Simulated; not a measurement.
# Phonons of CuGeW in the AlB2 type

The plan: relax CuGeW in the AlB2 type, check its phonons, and, if the lattice is stable, compute its Eliashberg function and ρ(T).

Main program and level: unnamed code; DFT PBEsol, scalar-relativistic, plane waves, PAW; PAW set soft_1.

The structure was built from a prototype and need not be the compound's stable phase.

## 1. Set-up

Symmetry: P-6m2, No. 187, hexagonal system. The conventional cell has a = 3.806 Å, b = 3.806 Å, c = 3.996 Å, α = 90.00°, β = 90.00°, γ = 120.00°. W has 6 Cu at 2.97 Å and 6 Ge at 2.97 Å nearest. Nearest to Ge lie 3 Cu at 2.20 Å and 6 W at 2.97 Å. Nearest to Cu lie 3 Ge at 2.20 Å and 6 W at 2.97 Å. Farther neighbours are not listed.

## 2. Rough relaxation

Large forces or a large pressure at the start call for a first relaxation with loose thresholds.

File input.yaml:

```yaml
crystal:
  lattice:
    - [3.80614, 0.0, 0.0]
    - [-1.90307, 3.29621, 0.0]
    - [0.0, 0.0, 3.99644]
  atoms:
    - { symbol: W, position: [0.0, 0.0, 0.0] }
    - { symbol: Ge, position: [0.33333333, 0.66666667, 0.5] }
    - { symbol: Cu, position: [0.66666667, 0.33333333, 0.5] }
kpoints:
  mp_grid: { grid: [6, 6, 6] }
hamiltonian:
  xc: pbesol
  pseudopotentials: { kind: paw, paw: { folder: soft_1 }, xc_functional: pbe }
scf:
  occupations: { method: gaussian, width: 0.1 }
output:
  forces: true
  stress: true
  eigenvalues: true
relax:
  adjacent_minimum: "off"
  f_tol: 0.05
  max_steps: 80
  cell: { stress_tol: 0.5 }
```

Command:

```console
dft run input.yaml --threads 4 --pin off --max-ram 12288MiB --backend cpu --events-out ev --progress --plain --runs-dir out
```

Numbers of over 12 decimals in the logs are rounded to 6 here.

Output:

```text
The last accepted step is kept in <dir> (removed where the run ends without a failure and the disk answers)
Engine: dft, aarch64-unknown-linux-gnu
Pseudopotentials: kind: paw
Pseudopotential: W, paw, valence charge 14, recommended cutoff 420 eV (normal), soft_1/W.paw
Pseudopotential: Ge, paw, valence charge 14, recommended cutoff 420 eV (normal), soft_1/Ge.paw
Pseudopotential: Cu, paw, valence charge 19, recommended cutoff 420 eV (normal), soft_1/Cu.paw
Functional definition: PBEsol
  exchange = pbesol_x
  correlation = pbesol_c
Crystal: 3 atoms, lattice volume = 50.139 Å³
Basis set: ecut = 420 eV, 985 PW (Γ), exchange–correlation on 54×54×54 points (8 copies of the dense FFT grid, shifted against one another)
Bands: 29, of which v1, the nominal top of the filled ones, is band 24 counted from 1 (23 counted from 0)
Symmetry: 12 space group operations
Space group: P-6m2 (ITA 187), of the structure as read, at distance tolerance 3.7e-5 Å
k-points: 28 of 216 (time reversal used)
Non-local potential: W, projectors of the file, l = 0: 3, l = 1: 2, l = 2: 2, l = 3: 1
Non-local potential: Ge, projectors of the file, l = 0: 2, l = 1: 2, l = 2: 3, l = 3: 1
Non-local potential: Cu, projectors of the file, l = 0: 3, l = 1: 2, l = 2: 3, l = 3: 1
PAW form: soft (Blöchl's): semilocal exchange-correlation on the pseudo side does not see the compensation charge
PAW frozen core: W, regenerated for the run's functional, and the local potential with it (the file was generated under x = pbe(κ = 0.804, μ = 0.219515), c = pbe(β = 0.066725))
PAW frozen core: Ge, regenerated for the run's functional, and the local potential with it (the file was generated under x = pbe(κ = 0.804, μ = 0.219515), c = pbe(β = 0.066725))
PAW frozen core: Cu, regenerated for the run's functional, and the local potential with it (the file was generated under x = pbe(κ = 0.804, μ = 0.219515), c = pbe(β = 0.066725))
PAW one-centre angular grid: W, 590 points (default); XC on 64 Gauss nodes
PAW one-centre angular grid: Ge, 590 points (default); XC on 64 Gauss nodes
PAW one-centre angular grid: Cu, 590 points (default); XC on 64 Gauss nodes
Initial density: superposition of atomic densities (chi_scale 0.1, normalization cell, long waves kept (reshape's long-wave potential 0.00 eV rms))
Initial wavefunctions: pseudopotential atomic-orbital guess
Functional: x = pbesol(κ = 0.804, μ = 0.123457), c = pbesol(β = 0.046)
SCF iter   1: F=—  HF=-21098.576339 eV  |F-HF|=—  |Δ(HF+E_count)|=         —  Δρ=1.15e-1  dr2=6.72e0  ethr=3.10e-3  ⟨swp⟩=4.8  Hψ=2800  notcnv=0
preconditioner: auto → Resta (q_TF=auto, 2.699 Å⁻¹)  ε∞=5.4  [insulator: Δε(μ)=0.109 eV  Ē_g=13.980 eV  σ=0.100 eV  W_gap=0.50  n_scr=20 (ndim 8)  ℏωp=29.2 eV  f_vac=0.000  D(μ)=2.39/eV (n_scr^D=20)  ε∞_Penn≈5.4]
SCF iter   2: F=—  HF=-21097.449090 eV  |F-HF|=—  |Δ(HF+E_count)|=    1.13e0  Δρ=3.82e-2  dr2=1.40e0  ethr=3.10e-3  ⟨swp⟩=2.0  Hψ=1427  notcnv=0  defer=14
preconditioner: auto → Kerker (q_TF=auto, 2.699 Å⁻¹)  [metal: Δε(μ)=0.023 eV  Ē_g=13.818 eV  σ=0.100 eV  W_gap=0.13  n_scr=20 (ndim 8)  ℏωp=29.2 eV  f_vac=0.000  D(μ)=2.62/eV (n_scr^D=20)]
SCF iter   3: F=—  HF=-21097.197426 eV  |F-HF|=—  |Δ(HF+E_count)|=   2.52e-1  Δρ=3.64e-2  dr2=4.78e-1  ethr=2.97e-3  ⟨swp⟩=2.1  Hψ=1166  notcnv=0  defer=13
SCF iter   4: F=—  HF=-21097.103989 eV  |F-HF|=—  |Δ(HF+E_count)|=   9.34e-2  Δρ=5.02e-3  dr2=1.03e-2  ethr=1.02e-3  ⟨swp⟩=2.0  Hψ=1268  notcnv=0  defer=15
SCF iter   5: F=—  HF=-21097.107269 eV  |F-HF|=—  |Δ(HF+E_count)|=   3.28e-3  Δρ=2.01e-3  dr2=4.15e-3  ethr=2.19e-5  ⟨swp⟩=2.0  Hψ=1462  notcnv=0  defer=15
SCF iter   6: F=—  HF=-21097.106820 eV  |F-HF|=—  |Δ(HF+E_count)|=   4.49e-4  Δρ=1.01e-3  dr2=6.25e-4  ethr=8.83e-6  ⟨swp⟩=2.0  Hψ=1239  notcnv=0  defer=15
SCF iter   7: F=—  HF=-21097.106432 eV  |F-HF|=—  |Δ(HF+E_count)|=   3.88e-4  Δρ=5.51e-4  dr2=2.29e-4  ethr=1.33e-6  ⟨swp⟩=2.0  Hψ=976  notcnv=0  defer=15
SCF iter   8: F=—  HF=-21097.106380 eV  |F-HF|=—  |Δ(HF+E_count)|=   5.21e-5  Δρ=1.09e-4  dr2=4.38e-6  ethr=4.87e-7  ⟨swp⟩=2.2  Hψ=1025  notcnv=0  defer=15
SCF iter   9: F=—  HF=-21097.106385 eV  |F-HF|=—  |Δ(HF+E_count)|=   5.27e-6  Δρ=2.48e-5  dr2=4.70e-7  ethr=9.32e-9  ⟨swp⟩=2.0  Hψ=1393  notcnv=0  defer=15
SCF iter  10: F=-21097.106385 eV  HF=-21097.106385 eV  |F-HF|=3.69e-8  |Δ(HF+E_count)|=   1.21e-7  Δρ=5.87e-6  dr2=3.17e-8  ethr=2.13e-10  ⟨swp⟩=6.9  Hψ=2971  notcnv=0
SCF 1 converged in 10 iterations: F = -21097.106385 eV  dr2 = 3.17e-8
  greatest PAW one-centre occupation: 1.000 electrons in one spin orbital (limit 2), on the Cu atom at site 2 (counted from 0), in its partial waves of l = 0
relax step   1: F+E_penalty+E_count = -21097.10638498 eV  Δ(F+E_penalty+E_count) = +0.000e0 eV  max|allowed force component| = 1.542e-16 eV/Å  Δτ_max = 0.0000 Å  P = -16.835 GPa  Ω = 50.139 Å³  (10 SCF iters, dr2 threshold 1.00e-7 eV, accepted)
Crystal: 3 atoms, lattice volume = 47.025 Å³
Basis set: ecut = 420 eV, 901 PW (Γ), exchange–correlation on 54×54×54 points (8 copies of the dense FFT grid, shifted against one another)
Initial density: handed on by an earlier stage of this run
Initial wavefunctions: those handed on with the density
iter 1 solved again at ethr=1.52e-4 eV; its pass at ethr=3.10e-3 eV (dr2=7.16e-2 eV) is discarded
SCF iter   1: F=—  HF=-21097.619399 eV  |F-HF|=—  |Δ(HF+E_count)|=         —  Δρ=1.45e-2  dr2=7.23e-2  ethr=1.52e-4  ⟨swp⟩=1.0  Hψ=3877  notcnv=0
preconditioner: auto → Kerker (q_TF=auto, 2.728 Å⁻¹)  [metal: Δε(μ)=0.020 eV  Ē_g=13.826 eV  σ=0.100 eV  W_gap=0.11  n_scr=20 (ndim 8)  ℏωp=30.1 eV  f_vac=0.000  D(μ)=3.69/eV (n_scr^D=40)]
SCF iter   2: F=—  HF=-21097.610397 eV  |F-HF|=—  |Δ(HF+E_count)|=   9.00e-3  Δρ=3.12e-3  dr2=3.97e-3  ethr=1.52e-4  ⟨swp⟩=2.0  Hψ=940  notcnv=0
SCF iter   3: F=—  HF=-21097.609031 eV  |F-HF|=—  |Δ(HF+E_count)|=   1.37e-3  Δρ=2.22e-3  dr2=2.52e-3  ethr=8.45e-6  ⟨swp⟩=2.0  Hψ=1042  notcnv=0
SCF iter   4: F=—  HF=-21097.608875 eV  |F-HF|=—  |Δ(HF+E_count)|=   1.57e-4  Δρ=8.58e-4  dr2=1.78e-4  ethr=5.36e-6  ⟨swp⟩=2.0  Hψ=962  notcnv=0
SCF iter   5: F=—  HF=-21097.608996 eV  |F-HF|=—  |Δ(HF+E_count)|=   1.21e-4  Δρ=3.26e-4  dr2=2.40e-5  ethr=3.79e-7  ⟨swp⟩=2.0  Hψ=1013  notcnv=0
SCF iter   6: F=—  HF=-21097.608989 eV  |F-HF|=—  |Δ(HF+E_count)|=   6.49e-6  Δρ=5.15e-5  dr2=9.51e-7  ethr=5.10e-8  ⟨swp⟩=2.0  Hψ=1467  notcnv=0
SCF iter   7: F=—  HF=-21097.608990 eV  |F-HF|=—  |Δ(HF+E_count)|=   4.82e-7  Δρ=2.38e-5  dr2=2.39e-7  ethr=6.38e-10  ⟨swp⟩=5.0  Hψ=3253  notcnv=0
[...]
SCF iter   5: F=—  HF=-21097.997897 eV  |F-HF|=—  |Δ(HF+E_count)|=   8.44e-5  Δρ=3.19e-4  dr2=3.70e-5  ethr=4.58e-7  ⟨swp⟩=2.0  Hψ=972  notcnv=0
SCF iter   6: F=—  HF=-21097.997892 eV  |F-HF|=—  |Δ(HF+E_count)|=   5.05e-6  Δρ=4.04e-5  dr2=7.75e-7  ethr=7.88e-8  ⟨swp⟩=2.0  Hψ=1124  notcnv=0
SCF iter   7: F=-21097.997891 eV  HF=-21097.997892 eV  |F-HF|=1.85e-7  |Δ(HF+E_count)|=   8.97e-8  Δρ=1.27e-5  dr2=5.57e-8  ethr=6.38e-10  ⟨swp⟩=5.0  Hψ=3466  notcnv=0
SCF 3 converged in 7 iterations: F = -21097.997891 eV  dr2 = 5.57e-8
relax step   3: F+E_penalty+E_count = -21097.99789148 eV  Δ(F+E_penalty+E_count) = -3.889e-1 eV  max|allowed force component| = 1.480e-16 eV/Å  Δτ_max = 0.0000 Å  P = -5.222 GPa  Ω = 44.597 Å³  energy of the carried Pulay correction = +2.536e-3 eV  (7 SCF iters, dr2 threshold 3.00e-7 eV, accepted)
[... from here on, the SCF cycles and remarks between the steps are left out ...]
relax step   4: F+E_penalty+E_count = -21098.28757986 eV  Δ(F+E_penalty+E_count) = -2.897e-1 eV  max|allowed force component| = 2.591e-16 eV/Å  Δτ_max = 0.0000 Å  P = -0.299 GPa  Ω = 42.808 Å³  energy of the carried Pulay correction = +3.394e-3 eV  (8 SCF iters, dr2 threshold 3.00e-7 eV, accepted)
relax step   5: F+E_penalty+E_count = -21098.51411699 eV  Δ(F+E_penalty+E_count) = -2.265e-1 eV  max|allowed force component| = 1.110e-16 eV/Å  Δτ_max = 0.0000 Å  P = +1.709 GPa  Ω = 41.800 Å³  energy of the carried Pulay correction = +3.855e-3 eV  (8 SCF iters, dr2 threshold 3.00e-7 eV, accepted)
relax step   6: F+E_penalty+E_count = -21098.67872000 eV  Δ(F+E_penalty+E_count) = -1.646e-1 eV  max|allowed force component| = 8.635e-17 eV/Å  Δτ_max = 0.0000 Å  P = +1.942 GPa  Ω = 41.232 Å³  energy of the carried Pulay correction = +4.081e-3 eV  (8 SCF iters, dr2 threshold 3.00e-7 eV, accepted)
relax step   7: F+E_penalty+E_count = -21098.93124628 eV  Δ(F+E_penalty+E_count) = -2.525e-1 eV  max|allowed force component| = 2.467e-17 eV/Å  Δτ_max = 0.0000 Å  P = +2.558 GPa  Ω = 40.720 Å³  energy of the carried Pulay correction = +4.278e-3 eV  (6 SCF iters, dr2 threshold 3.00e-7 eV, accepted)
relax step   8: F+E_penalty+E_count = -21099.00299558 eV  Δ(F+E_penalty+E_count) = -7.175e-2 eV  max|allowed force component| = 2.621e-17 eV/Å  Δτ_max = 0.0000 Å  P = +7.047 GPa  Ω = 39.954 Å³  energy of the carried Pulay correction = +4.622e-3 eV  (7 SCF iters, dr2 threshold 3.00e-7 eV, accepted)
relax step   9: F+E_penalty+E_count = -21099.02078193 eV  Δ(F+E_penalty+E_count) = -1.779e-2 eV  max|allowed force component| = 7.864e-17 eV/Å  Δτ_max = 0.0000 Å  P = -4.432 GPa  Ω = 42.018 Å³  energy of the carried Pulay correction = +3.496e-3 eV  (6 SCF iters, dr2 threshold 3.00e-7 eV, accepted)
relax step  10: F+E_penalty+E_count = -21099.03401764 eV  Δ(F+E_penalty+E_count) = -1.324e-2 eV  max|allowed force component| = 1.234e-17 eV/Å  Δτ_max = 0.0000 Å  P = -0.010 GPa  Ω = 41.139 Å³  energy of the carried Pulay correction = +3.974e-3 eV  (6 SCF iters, dr2 threshold 3.00e-7 eV, accepted)
Basis set: ecut = 420 eV, 795 PW (Γ), exchange–correlation on 60×60×40 points (8 copies of the dense FFT grid, shifted against one another)
Initial wavefunctions: pseudopotential atomic-orbital guess (no wavefunctions were taken with the density)
iter 1 solved again at ethr=2.31e-7 eV; its pass at ethr=3.10e-3 eV (dr2=1.09e-4 eV) is discarded
SCF iter   1: F=—  HF=-21099.038437 eV  |F-HF|=—  |Δ(HF+E_count)|=         —  Δρ=3.23e-3  dr2=1.07e-4  ethr=2.31e-7  ⟨swp⟩=3.0  Hψ=4778  notcnv=0
preconditioner: auto → none  [metal: Δε(μ)=0.076 eV  Ē_g=14.610 eV  σ=0.100 eV  W_gap=0.38  n_scr=8 (ndim 8)  ℏωp=32.2 eV  f_vac=0.000  D(μ)=1.69/eV (n_scr^D=8)]
SCF iter   2: F=—  HF=-21099.039524 eV  |F-HF|=—  |Δ(HF+E_count)|=   1.09e-3  Δρ=1.68e-3  dr2=6.79e-5  ethr=2.27e-7  ⟨swp⟩=2.0  Hψ=1383  notcnv=0
SCF iter   3: F=—  HF=-21099.039865 eV  |F-HF|=—  |Δ(HF+E_count)|=   3.41e-4  Δρ=4.18e-4  dr2=2.75e-5  ethr=1.45e-7  ⟨swp⟩=2.1  Hψ=1102  notcnv=0
SCF iter   4: F=—  HF=-21099.039866 eV  |F-HF|=—  |Δ(HF+E_count)|=   1.58e-6  Δρ=2.41e-5  dr2=3.01e-8  ethr=5.86e-8  ⟨swp⟩=2.1  Hψ=1400  notcnv=0
SCF iter   5: F=—  HF=-21099.039866 eV  |F-HF|=—  |Δ(HF+E_count)|=   1.70e-7  Δρ=3.02e-6  dr2=1.12e-9  ethr=6.40e-11  ⟨swp⟩=2.1  Hψ=1461  notcnv=0
SCF iter   6: F=-21099.039866 eV  HF=-21099.039866 eV  |F-HF|=2.00e-10  |Δ(HF+E_count)|=  4.69e-10  Δρ=1.45e-6  dr2=5.86e-11  ethr=2.37e-12  ⟨swp⟩=2.0  Hψ=2662  notcnv=0
SCF 11 converged in 6 iterations: F = -21099.039866 eV  dr2 = 5.86e-11
relax step  11: F+E_penalty+E_count = -21099.03986620 eV  Δ(F+E_penalty+E_count) = -5.849e-3 eV  max|allowed force component| = 1.542e-17 eV/Å  Δτ_max = 0.0000 Å  P = +0.204 GPa  Ω = 41.139 Å³  stress off target by 3.93e-1 GPa  SCF on the basis re-selected at this cell (its energy is not comparable with the rows above)  (6 SCF iters)
basis re-selected at this cell: Δ(F+E_penalty+E_count) = -5.849e-3 eV, ΔP = +0.214 GPa vs the last step (what re-selecting the basis moved, of the pressure what is left beyond the Pulay correction that the steps carried, after the strain that the cell walked since its last selection, with what the two solves' SCF thresholds leave and, on support functions, any second-order correction that the steps lacked; it is no measure of the basis error at this ecutwfc). The dense FFT grid was sized anew with the basis: this SCF ran on 30×30×20 points, the steps before it on 27×27×27, so part of this shift can come from that change (see relax.cell in the input reference). [rest of the remark cut]
SCF converged after 6 iterations
Free energy (F): -21099.039866 eV
Harris-Foulkes:  -21099.039866 eV  (|F-HF|=2.00e-10)
Internal energy: -21099.031412 eV  (E = F + TS)
E sigma→0 (E₀):  -21099.035639 eV
Entropy (-TS):   -0.008454 eV (-2.818 meV/atom)
Fermi energy:    18.973646 eV
--- Per-component energies (eV) ---
  E_band       = -476.540488
  E_kinetic    = 781.552793
  E_local      = -7065.012104  (includes V_loc(G=0)·N_el)
  E_nonlocal   = 1087.325535
  E_hartree    = 3150.969501
  E_xc         = -407.653545
  E_vxc        = -388.096850  (∫ρ·V_xc dr)
  E_paw        = -12201.815358  (= ΣΔE_a)
  E_vpaw       = -1194.249973  (= ΣTr[D̂ρ^β])
  E_aug_tail   = 0.001163  (compensation charges beyond the density's cutoff)
  E_ewald      = -6445.745396
  E_core_change = 1.345998  (= ΣΔE_core)
  E_smearing   = -0.008454  (= −TS)
  E_closure    = -0.000000  (closes the sum)
  Σ components = -21099.039866   (vs F -21099.039866, Δ=0.00e0)
--- Forces (eV/Å), atoms counted from 1 ---
  atom   1  W      0.00000000    -0.00000000     0.00000000
  atom   2  Ge     0.00000000     0.00000000     0.00000000
  atom   3  Cu     0.00000000     0.00000000     0.00000000
  max |Σ_I F_I| component: 2.31e-17 eV/Å
--- Stress (GPa, compression-positive) ---
        0.393185       0.000000       0.000000
        0.000000       0.393185       0.000000
        0.000000       0.000000      -0.173736
  P = ⅓ Tr σ = 0.2042 GPa (2.042 kbar)
--- Band table (eV; the first three rows and the last of 28) ---
  k-point 0: bands = [... 20 lower, 15.6524, 15.6524, 18.8324, 21.2524, 21.2524, 21.4795, 21.4795, 25.1569, ... 1 higher]
  k-point 1: bands = [... 20 lower, 16.2801, 16.3511, 18.9913, 18.9913, 19.0943, 21.9320, 23.8485, 23.8485, ... 1 higher]
  k-point 2: bands = [... 20 lower, 17.3639, 17.3639, 17.7242, 17.7242, 20.0774, 21.6150, 22.6145, 22.6145, ... 1 higher]
  k-point 27: bands = [... 20 lower, 16.6481, 16.8722, 17.0616, 19.5717, 20.0703, 20.8483, 21.2399, 22.9464, ... 1 higher]
--- Relaxed structure (10 steps of the walk, 10 accepted, 1 SCFs on fresh bases) ---
  F+E_penalty+E_count = -21099.03986620 eV   max|allowed force component| = 1.542e-17 eV/Å   (the final SCF, on the basis selected at the relaxed cell)
  cell:  # Å, volume = 41.1392 Å³
    - [4.197818, 0, 0.0]
    - [-2.098909, 3.635417, 0.0]
    - [0.0, 0.0, 2.695738]
  atoms:
    - { symbol: W, position: [0, 0, 0.0] }
    - { symbol: Ge, position: [0.333333, 0.666667, 0.500000] }
    - { symbol: Cu, position: [0.666667, 0.333333, 0.500000] }
```

It took 14 s on 4 threads of Arm Neoverse V2, shared host; peak memory 0.41 GiB.

Step by step:

| step | energy less that of the first step (eV) | largest force component (eV/Å) | pressure (GPa) | volume (Å³) |
| --- | --- | --- | --- | --- |
| 1 | 0.0000 | 0.0000 | -16.83 | 50.14 |
| 2 | -0.5026 | 0.0000 | -11.03 | 47.02 |
| 3 | -0.8915 | 0.0000 | -5.22 | 44.60 |
| 4 | -1.1812 | 0.0000 | -0.30 | 42.81 |
| 5 | -1.4077 | 0.0000 | 1.71 | 41.80 |
| 6 | -1.5723 | 0.0000 | 1.94 | 41.23 |
| 7 | -1.8249 | 0.0000 | 2.56 | 40.72 |
| 8 | -1.8966 | 0.0000 | 7.05 | 39.95 |
| 9 | -1.9144 | 0.0000 | -4.43 | 42.02 |
| 10 | -1.9276 | 0.0000 | -0.01 | 41.14 |
| 11* | -1.9335 | 0.0000 | 0.20 | 41.14 |

Relaxation steps marked * repeat the geometry before them on a plane-wave basis chosen anew for their cell, so energy and pressure can jump there.

The run keeps the 12 symmetry operations that it works with, so distortions that break them were not tested.

| cell as run | before | after | change |
| --- | --- | --- | --- |
| a (Å) | 3.806 | 4.198 | +10.3 % |
| b (Å) | 3.806 | 4.198 | +10.3 % |
| c (Å) | 3.996 | 2.696 | -32.5 % |
| volume (Å³/atom) | 16.71 | 13.71 | -17.9 % |

The relaxed structure:

```
W Ge Cu
1.0
     4.19782    0.00000    0.00000
    -2.09891    3.63542    0.00000
     0.00000    0.00000    2.69574
W Ge Cu
1 1 1
Cartesian
  0.0000 0.0000 0.0000
  0.0000 2.4236 1.3479
  2.0989 1.2118 1.3479
```

This step gave:

```yaml
pressure: 0.2042 GPa
volume_per_atom: 13.71 Å³/atom
metallic_on_mesh: yes
gap_on_the_k_mesh: 0 eV
```

The largest force is now zero by symmetry and the largest stress component 0.39 GPa.

## 3. Relaxing cell and atoms

Lattice constant and positions set the bands and the force constants, so the cell is relaxed first.

input.yaml, the sections that differ from step 2:

```yaml
crystal:
  lattice:
    - [4.1978179087, 0.0, 0.0]
    - [-2.0989089544, 3.6354169494, 0.0]
    - [0.0, 0.0, 2.6957380251]
  atoms:
    - { symbol: W, position: [0.0, 0.0, 0.0] }
    - { symbol: Ge, position: [0.3333333333, 0.6666666667, 0.5] }
    - { symbol: Cu, position: [0.6666666667, 0.3333333333, 0.5] }
kpoints:
  mp_grid: { grid: [9, 9, 12] }
relax:
  adjacent_minimum: "off"
  f_tol: 0.005
  max_steps: 80
  cell: { stress_tol: 0.05 }
# hamiltonian, scf, output: as in step 2
```

Output:

```text
[the first part of the log is left out]
  E_paw        = -12201.868286  (= ΣΔE_a)
  E_vpaw       = -1194.332817  (= ΣTr[D̂ρ^β])
  E_aug_tail   = 0.001175  (compensation charges beyond the density's cutoff)
  E_ewald      = -6443.494173
  E_core_change = 1.345998  (= ΣΔE_core)
  E_smearing   = -0.007562  (= −TS)
  E_closure    = 0.000000  (closes the sum)
  Σ components = -21099.025543   (vs F -21099.025543, Δ=0.00e0)
[...]
--- Stress (GPa, compression-positive) ---
        0.005159      -0.000000       0.000000
       -0.000000       0.005159       0.000000
        0.000000       0.000000      -0.022135
  P = ⅓ Tr σ = -0.0039 GPa (-0.039 kbar)
--- Band table (eV; the first three rows and the last of 84) ---
[...]
--- Relaxed structure (3 steps of the walk, 3 accepted, 1 SCFs on fresh bases) ---
[...]
cell:  # Å, volume = 41.1840 Å³
    - [4.200187, 2.8883787052585306e-11, 0]
    - [-2.100093, 3.637469, 0]
    - [0, 0, 2.695633]
  atoms:
    - { symbol: W, position: [0, 0, 0] }
    - { symbol: Ge, position: [0.333333, 0.666667, 0.500000] }
    - { symbol: Cu, position: [0.666667, 0.333333, 0.500000] }
```

Elapsed: 10 s, on 4 threads; peak memory 0.47 GiB; 38 s of CPU time.

Little changed from the start: no atom moved by 0.005 Å and no cell edge by 0.1 %.

Numbers from this step:

| Item | Value |
| --- | --- |
| pressure | -0.003939 GPa |
| volume per atom | 13.73 Å³/atom |

The largest force is now zero by symmetry and the largest stress component 0.022 GPa.

## 4. Tight relaxation

No force is left; the cell is relaxed once more with another smearing and tight thresholds.

input.yaml, the sections that differ from step 3:

```yaml
crystal:
  lattice:
    - [4.2001868482, 0.0, 0.0]
    - [-2.1000934241, 3.6374685112, 0.0]
    - [0.0, 0.0, 2.6956326413]
  atoms:
    - { symbol: W, position: [0.0, 0.0, 0.0] }
    - { symbol: Ge, position: [0.3333333333, 0.6666666667, 0.5] }
    - { symbol: Cu, position: [0.6666666667, 0.3333333333, 0.5] }
scf:
  occupations: { method: methfessel_paxton, width: 0.2 }
relax:
  adjacent_minimum: "off"
  f_tol: 0.001
  max_steps: 60
  cell: { stress_tol: 0.01 }
# kpoints, hamiltonian, output: as in step 3
```

Output:

```text
[the first part of the log is left out]
  E_paw        = -12201.878596  (= ΣΔE_a)
  E_vpaw       = -1194.351792  (= ΣTr[D̂ρ^β])
  E_aug_tail   = 0.001174  (compensation charges beyond the density's cutoff)
  E_ewald      = -6443.747356
  E_core_change = 1.345998  (= ΣΔE_core)
  E_smearing   = 0.000949  (= −TS)
  E_closure    = 0.000000  (closes the sum)
  Σ components = -21099.020644   (vs F -21099.020644, Δ=0.00e0)
[...]
--- Stress (GPa, compression-positive) ---
        0.002606      -0.000000       0.000000
       -0.000000       0.002606       0.000000
        0.000000       0.000000      -0.000442
  P = ⅓ Tr σ = 0.0016 GPa (0.016 kbar)
--- Band table (eV; the first three rows and the last of 84) ---
[...]
--- Relaxed structure (3 steps of the walk, 3 accepted, 1 SCFs on fresh bases) ---
[...]
cell:  # Å, volume = 41.1795 Å³
    - [4.200197, 0.0, 0.0]
    - [-2.100099, 3.637477, 0.0]
    - [0.0, 0.0, 2.695323]
  atoms:
    - { symbol: W, position: [0, 0, 0.0] }
    - { symbol: Ge, position: [0.333333, 0.666667, 0.500000] }
    - { symbol: Cu, position: [0.666667, 0.333333, 0.500000] }
```

It took 9.8 s on 4 threads; peak memory 0.48 GiB; 37 s of CPU time.

Little changed from the start: no atom moved by 0.005 Å and no cell edge by 0.1 %.

Numbers from this step:

| Property | Result |
| --- | --- |
| pressure | 0.001590 GPa |

The largest force is now zero by symmetry and the largest stress component 0.0026 GPa, small enough for phonons.

(Part 1 of 3 ends here.)

[Logs are printed without paths, hosts, clocks, repeated set-up lines and the standing remarks that a program may print on its own settings, such as how far it seeks lower states.]

[Hosts, paths, dates, database ids (printed as entryN), source tags and the programs' standing remarks are cut or masked in the printed files.]
